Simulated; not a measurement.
# (GaP)2(ZnS)1 [001] superlattice, started as zinc blende: from the cell to its phonons

Wanted: phonon frequencies of (GaP)2(ZnS)1 [001] superlattice, started as zinc blende and what follows from them.

Method: DFT PBE, scalar-relativistic, plane waves, PAW.

The structure was built from a prototype and need not be the compound's stable phase.

## 1. Set-up

Symmetry: Imm2, No. 44, orthorhombic system. Conventional cell: a = 3.844 Å, b = 3.844 Å, c = 16.310 Å, α = 90.00°, β = 90.00°, γ = 90.00°. Nearest to Ga lie 2 P at 2.35 Å and 2 S at 2.35 Å. Ga has 4 P at 2.35 Å nearest. P has 4 Ga at 2.35 Å nearest. P has 2 Ga at 2.35 Å and 2 Zn at 2.35 Å nearest. S has 2 Zn at 2.35 Å and 2 Ga at 2.35 Å nearest. Nearest to Zn lie 2 S at 2.35 Å and 2 P at 2.35 Å. Farther neighbours and most contacts between anions are not listed.

## 2. Coarse relaxation

The start is far from rest, so a relaxation with loose tolerances brings it close first.

The input, input.yaml:

```yaml
crystal:
  lattice:
    - [2.71833, 2.71833, 0.0]
    - [-2.71833, 2.71833, 0.0]
    - [2.71833, 0.0, 8.155]
  atoms:
    - { symbol: Ga, position: [0.0, 0.0, 0.0] }
    - { symbol: Ga, position: [0.333333, 0.666667, 0.333333] }
    - { symbol: P, position: [0.416667, 0.083333, 0.166667] }
    - { symbol: P, position: [0.75, 0.75, 0.5] }
    - { symbol: S, position: [0.083333, 0.416667, 0.833333] }
    - { symbol: Zn, position: [0.666667, 0.333333, 0.666667] }
kpoints:
  mp_grid: { grid: [6, 6, 6] }
hamiltonian:
  xc: pbe
scf:
  occupations: { method: gaussian, width: 0.1 }
output:
  forces: true
  stress: true
  eigenvalues: true
relax:
  adjacent_minimum: "off"
  f_tol: 0.05
  max_steps: 80
  cell: { stress_tol: 0.5 }
```

Run with:

```bash
dft run input.yaml --threads 4 --pin off --max-ram 14336MiB --backend cpu --events-out ev --progress --plain --runs-dir out
```

Numbers of over 12 decimals in the logs are rounded to 6 here.

Output:

```text
[...]
- [2.749146, 2.749146, 0]
    - [-2.771787, 2.771787, 0]
    - [2.760466, -0.011321, 8.199730]
  atoms:
    - { symbol: Ga, position: [-0.00285449, 0.00285449, 0.00570898] }
    - { symbol: Ga, position: [0.330684, 0.669316, 0.338633] }
    - { symbol: P, position: [0.416885, 0.083115, 0.166231] }
    - { symbol: P, position: [0.749398, 0.750602, 0.501204] }
    - { symbol: S, position: [0.082259, 0.417741, 0.835482] }
    - { symbol: Zn, position: [0.673629, 0.326371, 0.652741] }
[key lines of the parts left out:]
SCF converged after 6 iterations
Free energy (F): -13301.461921 eV
Fermi energy:    7.036065 eV
P = ⅓ Tr σ = -0.0125 GPa (-0.125 kbar)
```

Wall time 30 s (4 threads of Arm Neoverse V1, shared host); peak memory 0.53 GiB; 2 min of CPU time.

The steps of the relaxation:

```
step  energy less that of the first step (eV)  largest force component (eV/Å)  pressure (GPa)  volume (Å³)
   1                                   0.0000                          1.0136            2.49       120.52
   2                                  -0.1004                          0.4522            0.93       123.07
   3                                  -0.1213                          0.0993            0.02       124.84
   4                                  -0.1222                          0.0267           -0.02       124.96
  5*                                  -0.1236                          0.0266           -0.01       124.96
```

Relaxation steps marked * repeat the geometry before them on a plane-wave basis chosen anew for their cell, so energy and pressure can jump there.

Forces are held to the 4 operations that the run works with; a distortion that breaks them can't arise in this run.

```
conventional cell, symmetrised  before   after  change
                         a (Å)   3.844   3.888  +1.1 %
                         b (Å)   3.844   3.920  +2.0 %
                         c (Å)  16.310  16.399  +0.5 %
              volume (Å³/atom)   20.09   20.83  +3.7 %
```

The atoms that moved most (Å, as changes of fractional coordinates times the final cell):

```
atom     dx     dy      dz  length
 Zn6  0.000  0.000  -0.114   0.114
 Ga1  0.000  0.000   0.047   0.047
 Ga2  0.000  0.000   0.043   0.043
  S5  0.000  0.000   0.018   0.018
  P4  0.000  0.000   0.010   0.010
```

Final coordinates:

```xyz
6
Lattice="2.7491 2.7491 0.0000 -2.7718 2.7718 0.0000 2.7605 -0.0113 8.1997" Properties=species:S:1:pos:R:3 pbc="T T T"
Ga    0.0000    0.0000    0.0468
Ga   -0.0113    2.7605    2.7767
P     1.3746    1.3746    1.3630
P     1.3633    4.1350    4.1097
S     1.3746    1.3746    6.8507
Zn    2.7491    2.7491    5.3523
```

This step gave:

```
pressure           : -0.01253 GPa
gap on the k-mesh  : 0.8651 eV
volume per atom    : 20.83 Å³
direct gap on mesh : 0.8651 eV
```

In this step the volume went from 20.09 to 20.83 Å³/atom.

## 3. Bringing the structure to rest

The cell and atoms are relaxed, since residual forces and stress would shift the frequencies.

The input, input.yaml:

```yaml
crystal:
  lattice:
    - [2.7491456605, 2.7491456605, 0.0]
    - [-2.7717867439, 2.7717867439, 0.0]
    - [2.7604662022, -0.0113205417, 8.1997302676]
  atoms:
    - { symbol: Ga, position: [-0.0028544923, 0.0028544923, 0.0057089847] }
    - { symbol: Ga, position: [0.3306835586, 0.6693164414, 0.3386328829] }
    - { symbol: P, position: [0.4168846052, 0.0831153948, 0.1662307897] }
    - { symbol: P, position: [0.7493981093, 0.7506018907, 0.5012037814] }
    - { symbol: S, position: [0.0822588238, 0.4177411762, 0.8354823524] }
    - { symbol: Zn, position: [0.6736293955, 0.3263706045, 0.652741209] }
kpoints:
  mp_grid: { grid: [6, 6, 6] }
hamiltonian:
  xc: pbe
scf:
  occupations: { method: gaussian, width: 0.02 }
output:
  forces: true
  stress: true
  eigenvalues: true
  write_density: true
  write_potential: true
  elf: true
  volumetric_format: npy
relax:
  adjacent_minimum: "off"
  f_tol: 0.005
  max_steps: 80
  cell: { stress_tol: 0.05 }
```

Output:

```text
[...]
Crystal: 6 atoms, lattice volume = 124.965 Å³
Basis set: ecut = 420 eV, 2479 PW (Γ), exchange–correlation on 54×54×120 points (8 copies of the dense FFT grid, shifted against one another)
Bands: 33, of which v1, the nominal top of the filled ones, is band 27 counted from 1 (26 counted from 0)
Symmetry: 4 space group operations
[...]
k-points: 46 of 216 (time reversal used)
[...]
SCF iter   1: F=—  HF=-13301.467320 eV  |F-HF|=—  |Δ(HF+E_count)|=         —  Δρ=1.47e-3  dr2=4.71e-3  ethr=1.77e-3  ⟨swp⟩=7.4  Hψ=7304  notcnv=0
[...]
SCF iter   8: F=-13301.461921 eV  HF=-13301.461921 eV  |F-HF|=7.80e-9  |Δ(HF+E_count)|=   1.50e-7  Δρ=2.85e-6  dr2=1.14e-8  ethr=1.85e-10  ⟨swp⟩=14.8  Hψ=11639  notcnv=0
SCF 1 converged in 8 iterations: F = -13301.461921 eV  dr2 = 1.14e-8
[...]
relax step   1: F+E_penalty+E_count = -13301.46192144 eV  Δ(F+E_penalty+E_count) = +0.000e0 eV  max|allowed force component| = 2.660e-2 eV/Å  Δτ_max = 0.0000 Å  P = -0.013 GPa  Ω = 124.965 Å³  (8 SCF iters, dr2 threshold 1.00e-7 eV, accepted)
Crystal: 6 atoms, lattice volume = 124.949 Å³
[...]
SCF iter   4: F=-13301.461996 eV  HF=-13301.461996 eV  |F-HF|=3.49e-8  |Δ(HF+E_count)|=   3.82e-8  Δρ=6.08e-6  dr2=3.88e-8  ethr=8.19e-11  ⟨swp⟩=10.3  Hψ=11315  notcnv=0
SCF 2 converged in 4 iterations: F = -13301.461996 eV  dr2 = 3.88e-8
relax step   2: F+E_penalty+E_count = -13301.46199630 eV  Δ(F+E_penalty+E_count) = -7.487e-5 eV  max|allowed force component| = 1.457e-2 eV/Å  Δτ_max = 0.0012 Å  P = -0.004 GPa  Ω = 124.949 Å³  energy of the carried Pulay correction = +4.470e-6 eV  (4 SCF iters, dr2 threshold 4.42e-8 eV, accepted)
Crystal: 6 atoms, lattice volume = 124.948 Å³
[...]
SCF iter   5: F=-13301.462026 eV  HF=-13301.462026 eV  |F-HF|=7.21e-9  |Δ(HF+E_count)|=   1.10e-8  Δρ=2.87e-6  dr2=8.58e-9  ethr=2.46e-11  ⟨swp⟩=8.5  Hψ=10716  notcnv=0
SCF 3 converged in 5 iterations: F = -13301.462026 eV  dr2 = 8.58e-9
relax step   3: F+E_penalty+E_count = -13301.46202624 eV  Δ(F+E_penalty+E_count) = -2.994e-5 eV  max|allowed force component| = 2.909e-3 eV/Å  Δτ_max = 0.0018 Å  P = +0.002 GPa  Ω = 124.948 Å³  energy of the carried Pulay correction = +4.825e-6 eV  (5 SCF iters, dr2 threshold 1.33e-8 eV, accepted)
[...]
SCF iter   1: F=—  HF=-13301.462010 eV  |F-HF|=—  |Δ(HF+E_count)|=         —  Δρ=3.05e-6  dr2=8.52e-9  ethr=4.92e-7  ⟨swp⟩=3.3  Hψ=11331  notcnv=0
eigensolver tolerance schedule: the retry pair's looser diagonalisation over-reported the residual by 31170.81 of it (diagonalisation noise at an unbounded share of the residual, at the tolerance the schedule requests for it); recorded, not acted on — ethr = c·dr2/N_el stays at c = 1.0e-1
SCF iter   2: F=—  HF=-13301.462020 eV  |F-HF|=—  |Δ(HF+E_count)|=   9.63e-6  Δρ=2.04e-6  dr2=4.42e-9  ethr=1.58e-11  ⟨swp⟩=3.9  Hψ=4110  notcnv=0
[...]
SCF iter   6: F=-13301.462020 eV  HF=-13301.462020 eV  |F-HF|=7.28e-12  |Δ(HF+E_count)|=  8.00e-11  Δρ=1.05e-7  dr2=8.21e-12  ethr=1.00e-12  ⟨swp⟩=7.0  Hψ=9394  notcnv=0
SCF 4 converged in 6 iterations: F = -13301.462020 eV  dr2 = 8.21e-12
relax step   4: F+E_penalty+E_count = -13301.46201996 eV  Δ(F+E_penalty+E_count) = +6.279e-6 eV  max|allowed force component| = 2.887e-3 eV/Å  Δτ_max = 0.0000 Å  P = +0.002 GPa  Ω = 124.948 Å³  stress off target by 1.47e-2 GPa  SCF on the basis re-selected at this cell (its energy is not comparable with the rows above)  (6 SCF iters)
basis re-selected at this cell: Δ(F+E_penalty+E_count) = +6.279e-6 eV, ΔP = -0.000 GPa vs the last step (what re-selecting the basis moved, of the pressure what is left beyond the Pulay correction that the steps carried, after the strain that the cell walked since its last selection, with what the two solves' SCF thresholds leave and, on support functions, any second-order correction that the steps lacked; it is no m [...]
SCF converged after 6 iterations
Free energy (F): -13301.462020 eV
[...]
Internal energy: -13301.462020 eV  (E = F + TS)
E sigma→0 (E₀):  -13301.462020 eV
Fermi energy:    7.035069 eV
[...]
--- Forces (eV/Å), atoms counted from 1 ---
  atom   1  Ga     0.00000000    -0.00000000    -0.00110216
  atom   2  Ga     0.00000000    -0.00000000    -0.00000149
  atom   3  P      0.00000000     0.00000000    -0.00159675
  atom   4  P      0.00000000    -0.00000000     0.00059645
  atom   5  S      0.00000000    -0.00000000    -0.00078347
  atom   6  Zn     0.00000000    -0.00000000     0.00288696
  max |Σ_I F_I| component: 4.62e-7 eV/Å
--- Stress (GPa, compression-positive) ---
        0.000656      -0.014001      -0.000000
       -0.014001       0.000656      -0.000000
       -0.000000      -0.000000       0.005166
  P = ⅓ Tr σ = 0.0022 GPa (0.022 kbar)
--- Band table (eV; the first three rows and the last of 46) ---
  k-point 0: bands = [... 23 lower, 4.6269, 6.1683, 6.1843, 6.6013, 7.4688, 8.3940, 8.6790, 9.6260, ... 2 higher]
  k-point 1: bands = [... 23 lower, 4.6976, 5.7414, 6.0795, 6.5069, 7.7860, 8.3835, 8.7385, 9.5827, ... 2 higher]
  k-point 2: bands = [... 23 lower, 4.8915, 4.9782, 5.8220, 6.3062, 8.0829, 8.4115, 8.9213, 9.6716, ... 2 higher]
  k-point 45: bands = [... 23 lower, 3.4633, 3.5775, 3.9930, 4.2602, 8.5763, 8.7996, 9.2699, 9.5152, ... 2 higher]
--- Relaxed structure (3 steps of the walk, 3 accepted, 1 SCFs on fresh bases) ---
[...]
cell:  # Å, volume = 124.9477 Å³
    - [2.749791, 2.749791, 0]
    - [-2.770903, 2.770903, 0]
    - [2.760347, -0.010556, 8.199309]
  atoms:
    - { symbol: Ga, position: [-0.00279227, 0.00279227, 0.00558454] }
    - { symbol: Ga, position: [0.330737, 0.669263, 0.338527] }
    - { symbol: P, position: [0.416827, 0.083173, 0.166346] }
    - { symbol: P, position: [0.749330, 0.750670, 0.501340] }
    - { symbol: S, position: [0.082135, 0.417865, 0.835730] }
    - { symbol: Zn, position: [0.673763, 0.326237, 0.652473] }
```

It took 25 s on 4 threads; peak memory 0.53 GiB; 98 s of CPU time.

Little changed from the start: no atom moved by 0.005 Å and no cell edge by 0.1 %.

This step gave:

```
pressure           : 0.002159 GPa
gap on the k-mesh  : 0.8675 eV
volume per atom    : 20.82 Å³
direct gap on mesh : 0.8675 eV
```

Valence density in the ac plane of the conventional cell at fractional y = 0.500, with atoms of Ga and P and S and Zn within 0.2 Å of it. It is the smooth field of the valence electrons, not physical close to the nuclei.

Ten steps, logarithmic in the rise over the least value, from '_' (0 e/Å³) to '@' (27 e/Å³), each cell a mean:
```
##**--..____________..::==##
....______________________..
____________________________
____________________________
________....::::::....______
____....::::....::::::..____
::::::::::::::::::::::::::::
@@##==::..............::++%%
%%**--..____________..::==##
....______________________..
____________________________
____________________________
________..::::::::....______
______..::--::::----::..____
......::::----------::......
%%**--::..............::++##
@@##==..____________..::++%%
::....__________________....
____________________________
____________________________
________....::::....________
____....::::....::::::..____
::::::::::::::..::::::::::::
@@##==::............::::++@@
```
Columns run along a (3.9 Å), rows up along c (16.4 Å), edges of the conventional cell, whose origin can differ from the input's. Atoms in or near the plane, at fractional coordinates: Ga at (0.00, 0.00), Ga at (0.00, 0.67), P at (0.50, 0.08), P at (0.50, 0.75), S at (0.50, 0.42), Zn at (0.00, 0.33).

ELF in the ac plane of the conventional cell at fractional y = 0.500, with atoms of Ga and P and S and Zn within 0.2 Å of it. It is the smooth field of the valence electrons, not physical close to the nuclei.

Ten even steps from '0' (0.01) to '9' (0.86), each cell a mean:
```
11223322232211
11110000001111
00000000000000
00001344321000
00246888875310
13578521368742
23589843699742
00246887875310
11223222232221
22211000001222
10000000000001
00001223210000
00246888876310
02589842589741
12479975899621
00124677753100
00121111111110
22211000001122
11000000000001
00001233210000
00136788875210
12578521368742
23589843699743
10247887886310
```
Columns run along a (3.9 Å), rows up along c (16.4 Å), edges of the conventional cell, whose origin can differ from the input's. Atoms in or near the plane, at fractional coordinates: Ga at (0.00, 0.00), Ga at (0.00, 0.67), P at (0.50, 0.08), P at (0.50, 0.75), S at (0.50, 0.42), Zn at (0.00, 0.33).

Electrostatic potential energy in the ac plane of the conventional cell at fractional y = 0.500, with atoms of Ga and P and S and Zn within 0.2 Å of it. With pseudopotentials it is smooth inside the atoms' cores, unlike the true potential.

Ten even steps from '_' (-43 eV) to '@' (11 eV), each cell a mean:
```
++++++##@@@@@@@@@@@@%%**++++
%%%%%%@@@@@@@@@@@@@@@@@@%%%%
@@@@@@@@@@@@@@@@@@@@@@@@@@@@
@@@@@@@@@@@@@@@@@@@@@@@@@@@@
@@@@@@@@@@%%##**##%%@@@@@@@@
@@@@@@%%++..______--##@@@@@@
**##%%%%**--..__..==##%%####
++++++##%%%%%%%%%%%%%%**++++
++++**##@@@@@@@@@@@@%%##++++
%%%%@@@@@@@@@@@@@@@@@@@@%%%%
@@@@@@@@@@@@@@@@@@@@@@@@@@@@
@@@@@@@@@@@@@@@@@@@@@@@@@@@@
@@@@@@@@@@%%##**##%%@@@@@@@@
@@@@@@%%**::::--::--##@@@@@@
##%%%%%%##==------++%%%%%%%%
..::==##%%@@%%%%%%@@%%**--::
..::==##@@@@@@@@@@@@%%**--..
##%%%%@@@@@@@@@@@@@@@@@@%%##
@@@@@@@@@@@@@@@@@@@@@@@@@@@@
@@@@@@@@@@@@@@@@@@@@@@@@@@@@
@@@@@@@@@@%%##**##%%@@@@@@@@
@@@@@@%%++..______--##@@@@@@
**####%%**--..__..==##%%####
++==++##%%%%%%%%%%%%%%**++==
```
Columns run along a (3.9 Å; values clipped at the 3rd and 97th percentile), rows up along c (16.4 Å), edges of the conventional cell, whose origin can differ from the input's. Atoms in or near the plane, at fractional coordinates: Ga at (0.00, 0.00), Ga at (0.00, 0.67), P at (0.50, 0.08), P at (0.50, 0.75), S at (0.50, 0.42), Zn at (0.00, 0.33).

In this step the volume went from 20.83 to 20.82 Å³/atom.

## 4. Tight relaxation

Phonons need a cell at rest on their own settings, so the relaxation is repeated with tight tolerances on forces and stress on the k mesh and occupations of the first response run.

The input, input.yaml:

```yaml
crystal:
  lattice:
    - [2.7497911217, 2.7497911217, 0.0]
    - [-2.7709031897, 2.7709031897, 0.0]
    - [2.7603471557, -0.010556034, 8.1993092676]
  atoms:
    - { symbol: Ga, position: [-0.0027922687, 0.0027922687, 0.0055845375] }
    - { symbol: Ga, position: [0.3307366518, 0.6692633482, 0.3385266964] }
    - { symbol: P, position: [0.4168271645, 0.0831728355, 0.166345671] }
    - { symbol: P, position: [0.749330236, 0.750669764, 0.501339528] }
    - { symbol: S, position: [0.0821349059, 0.4178650941, 0.8357301881] }
    - { symbol: Zn, position: [0.6737633105, 0.3262366895, 0.6524733791] }
kpoints:
  mp_grid: { grid: [8, 8, 8] }
hamiltonian:
  xc: pbe
scf:
  occupations: { method: fixed }
output:
  forces: true
  stress: true
  eigenvalues: true
relax:
  adjacent_minimum: "off"
  f_tol: 0.001
  max_steps: 60
  cell: { stress_tol: 0.01 }
```

Output:

```text
[...]
Crystal: 6 atoms, lattice volume = 124.948 Å³
Basis set: ecut = 420 eV, 2479 PW (Γ), exchange–correlation on 54×54×120 points (8 copies of the dense FFT grid, shifted against one another)
Bands: 33, of which v1, the nominal top of the filled ones, is band 27 counted from 1 (26 counted from 0)
Symmetry: 4 space group operations
[...]
- [-2.769904, 2.769904, -2.1068701903351702e-19]
    - [2.759051, -0.010853, 8.206649]
  atoms:
    - { symbol: Ga, position: [-0.00276152, 0.00276152, 0.00552303] }
    - { symbol: Ga, position: [0.330746, 0.669254, 0.338508] }
    - { symbol: P, position: [0.416836, 0.083164, 0.166328] }
    - { symbol: P, position: [0.749319, 0.750681, 0.501362] }
    - { symbol: S, position: [0.082137, 0.417863, 0.835726] }
    - { symbol: Zn, position: [0.673723, 0.326277, 0.652553] }
[key lines of the parts left out:]
SCF converged after 7 iterations
Free energy (F): -13301.471878 eV
Fermi energy:    6.602193 eV
P = ⅓ Tr σ = -0.0002 GPa (-0.002 kbar)
```

Elapsed: 68 s, on 4 threads; peak memory 0.66 GiB.

Little changed from the start: no atom moved by 0.005 Å and no cell edge by 0.1 %.

Numbers from this step:

- pressure: -1.95e-4 GPa
- gap on the k-mesh: 0.8666 eV
- direct gap on mesh: 0.8666 eV

The largest force component left is 0.16 meV/Å and the pressure is 0.000 GPa, within the tolerances set. The cell now holds 20.82 Å³/atom.

[end of part 1 of 3]

[Logs are printed without paths, hosts, clocks, repeated set-up lines and the standing remarks that a program may print on its own settings, such as how far it seeks lower states.]

[Hosts, paths, dates, database ids (printed as entryN), source tags and the programs' standing remarks are cut or masked in the printed files.]
